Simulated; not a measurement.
# The 1T-ZrSe2 bilayer (AA) under a gate, part 2 of 2

Aim: charge, voltage and capacitance of the 1T-ZrSe2 bilayer (AA) in a field-effect set-up.

Plane-wave DFT, PBE-D3(BJ), built-in PAW.

So far. Step 9 (Gated layer, added electrons -3×10¹³ per cm², start …): Against the uncharged case this takes -2.46 V.

**10. Gated layer, added electrons -6×10¹³ per cm²**

input.yaml reads:

```yaml
crystal:
  lattice:
    - [3.7449178351, 0.0, 0.0]
    - [-1.8724589175, 3.2431939803, 0.0]
    - [0.0, 0.0, 49.2492018642]
  atoms:
    - { symbol: Se, position: [0.6666666667, 0.3333333333, 0.4060979517] }
    - { symbol: Zr, position: [0.0, 0.0, 0.4385575686] }
    - { symbol: Se, position: [0.3333333333, 0.6666666667, 0.4709377338] }
    - { symbol: Se, position: [0.6666666667, 0.3333333333, 0.5290622662] }
    - { symbol: Zr, position: [0.0, 0.0, 0.5614424314] }
    - { symbol: Se, position: [0.3333333333, 0.6666666667, 0.5939020483] }
  periodic: [true, true, false]
  symmetry: { detect: true }
total_charge: 0.072873
kpoints:
  mp_grid: { grid: [42, 42, 1] }
  band_path:
    path: [[0, 0, 0], [0.5, 0, 0], [0.33333333, 0.33333333, 0], [0, 0, 0]]
    npoints: 16
hamiltonian:
  xc: pbe
  dispersion: d3bj
scf:
  occupations: { method: fermi_dirac, width: 0.02585 }
  convergence: { dr2_threshold: 1.0e-10 }
output:
  forces: true
  eigenvalues: true
  dos: { projected: true, e_range: [-3, 3], de: 0.01 }
  write_potential: true
  write_density: true
  volumetric_format: npy
  elf: true
external_charges:
  - { charge: 0, barrier: 10, axis: 3, height: 32.749, sigma: 0.25 }
  - { charge: -0.072873, axis: 3, height: 34.249, sigma: 0.5 }
```

Launch:

```console
$ dft run input.yaml --threads 4 --pin off --max-ram 16384MiB --backend cpu --events-out ev --progress --plain --runs-dir out
```

The job ended after 5.3 min (4 threads of Arm Neoverse V1, shared host; peak memory 3.4 GiB; 21 min of CPU time).

Against the uncharged case this takes -4.77 V.

**11. Gated layer, added electrons -10×10¹³ per cm²**

input.yaml: that of step 10 with these lines changed.

```diff
@@ -14,3 +14,3 @@
   symmetry: { detect: true }
-total_charge: 0.072873
+total_charge: 0.121455
 kpoints:
@@ -36,2 +36,2 @@
   - { charge: 0, barrier: 10, axis: 3, height: 32.749, sigma: 0.25 }
-  - { charge: -0.072873, axis: 3, height: 34.249, sigma: 0.5 }
+  - { charge: -0.121455, axis: 3, height: 34.249, sigma: 0.5 }
```

Run time: 5 min. Hardware: 4 threads; peak memory 3.4 GiB.

Against the uncharged case this takes -7.84 V.

**12. The series together**

This step: plane-wave DFT, PBE-D3(BJ), built-in PAW; charging by gates.

The potential behind each gate is read from every run and counted from the uncharged case.

Voltage on the gate against the layer's Fermi level, from the uncharged case. The gate voltage by added electrons:

```tsv
added electrons (10¹³ per cm²)	gate voltage (V)
-10.00	-7.84
-6.00	-4.77
-3.00	-2.46
-1.00	-0.903
0.00	0
1.00	0.874
3.00	2.35
6.00	4.50
10.00	7.29
```

Charge step over voltage step between neighbouring densities. The total capacitance by added electrons:

```tsv
added electrons (10¹³ per cm²)	total capacitance (µF/cm²)
-8.00	2.09
-4.50	2.09
-2.00	2.06
-0.50	1.77
0.50	1.83
2.00	2.17
4.50	2.23
8.00	2.30
```

Work function of the face away from the gate. Table of work function of the far face by added electrons:

```tsv
added electrons (1e13 /cm²)	work function of the far face (eV)
-10.00	5.65
-6.00	5.62
-3.00	5.57
-1.00	5.51
0.00	5.37
1.00	5.26
3.00	5.25
6.00	5.24
10.00	5.23
```

By hand: 10¹³ electrons per cm² are 0.001 e/Å², which by Gauss's law end a field of 0.181 V/Å. At 10×10¹³ holes per cm² the field towards a gate is 1.810 V/Å, which over the 5 Å from the outer atoms would drop 9.05 V; the run needs 7.84 V.

**13. A changed input: kpoints.mp_grid.shift = [0.5, 0.5, 0.0]**

This step: plane-wave DFT, PBE-D3(BJ), built-in PAW.

A run with a changed input: it repeats the earlier run at 1 × 10¹³ added electrons per cm² with kpoints.mp_grid.shift to [0.5, 0.5, 0.0].

input.yaml, the sections that differ from step 11:

```yaml
total_charge: -0.012145
kpoints:
  mp_grid: { grid: [42, 42, 1], shift: [0.5, 0.5, 0.0] }
output:
  forces: true
  eigenvalues: true
  write_potential: true
  write_density: true
  volumetric_format: npy
external_charges:
  - { charge: 0, barrier: 10, axis: 3, height: 32.749, sigma: 0.25 }
  - { charge: 0.012145, axis: 3, height: 34.249, sigma: 0.5 }
# crystal, hamiltonian, scf: as in step 11
```

Run time: 12 min. Hardware: 4 threads; peak memory 7.6 GiB; 47 min of CPU time.

This step gave:

| Property | Result |
| --- | --- |
| energy at zero smearing | -30254.1311 eV |
| potential beyond the upper barrier and gate, less the barrier, from the Fermi level | 4.475 eV |

```tsv
quantity	this run	earlier run	difference
potential beyond the upper barrier and gate, less the barrier, from the Fermi level (eV)	4.475	4.474	1.0e-4
```

Nothing in the table moves by 0.01 in its unit.

**14. A changed input**

An input spoilt on purpose, to show how the run answers: it repeats the earlier run at 1 × 10¹³ added electrons per cm² with scf.occupations from method: fermi_dirac, width: 0.02585 to method: fermi_dirac, width: 2.0, and scf.max_iter set to 75.

input.yaml: that of step 13 with these lines changed.

```diff
@@ -16,3 +16,3 @@
 kpoints:
-  mp_grid: { grid: [42, 42, 1], shift: [0.5, 0.5, 0.0] }
+  mp_grid: { grid: [42, 42, 1] }
 hamiltonian:
@@ -21,4 +21,5 @@
 scf:
-  occupations: { method: fermi_dirac, width: 0.02585 }
+  occupations: { method: fermi_dirac, width: 2.0 }
   convergence: { dr2_threshold: 1.0e-10 }
+  max_iter: 75
 output:
```

Run time: 10 min. Hardware: 4 threads; peak memory 13 GiB.

The run was cut off at its time limit.

The fault put into the input: a smearing of electronvolts.

**15. Outcome**

```yaml
gap_with_uncharged_gates: 0.267 eV
gate_voltage_at_10x1e13_holes_per_cm2: -7.84 V
gate_voltage_at_10x1e13_electrons_per_cm2: +7.29 V
total_capacitance_near_8x1e13_holes_per_cm2: 2.09 µF/cm²
```

What this shows: Putting 10×10¹³ holes per cm² on the layer takes -7.84 V on the gate; how far the Fermi level moves against the bands is taken for single layers without spin and with an even electron count alone. Plates 5 Å apart would give 1.77 µF/cm² in vacuum; the computed total runs from 1.8 to 2.30 µF/cm². A value over that of the plates means that the screening charge has its centre outside the outer atoms; a low density of states works the other way. Few carriers sample few k-points, so the slopes at the lowest densities depend on the mesh and on the temperature. The gates are charged sheets behind model barriers, not atoms. Spin-orbit coupling is left out.

[Logs are printed without paths, hosts, clocks, repeated set-up lines and the standing remarks that a program may print on its own settings, such as how far it seeks lower states.]

[Hosts, paths, dates, database ids (printed as entryN), source tags and the programs' standing remarks are cut or masked in the printed files.]

[Maps of the electrostatic potential energy from the program leave out the sawtooth potential of an applied field or a dipole correction, so their vacuum need not be flat; planar profiles and work functions include it.]
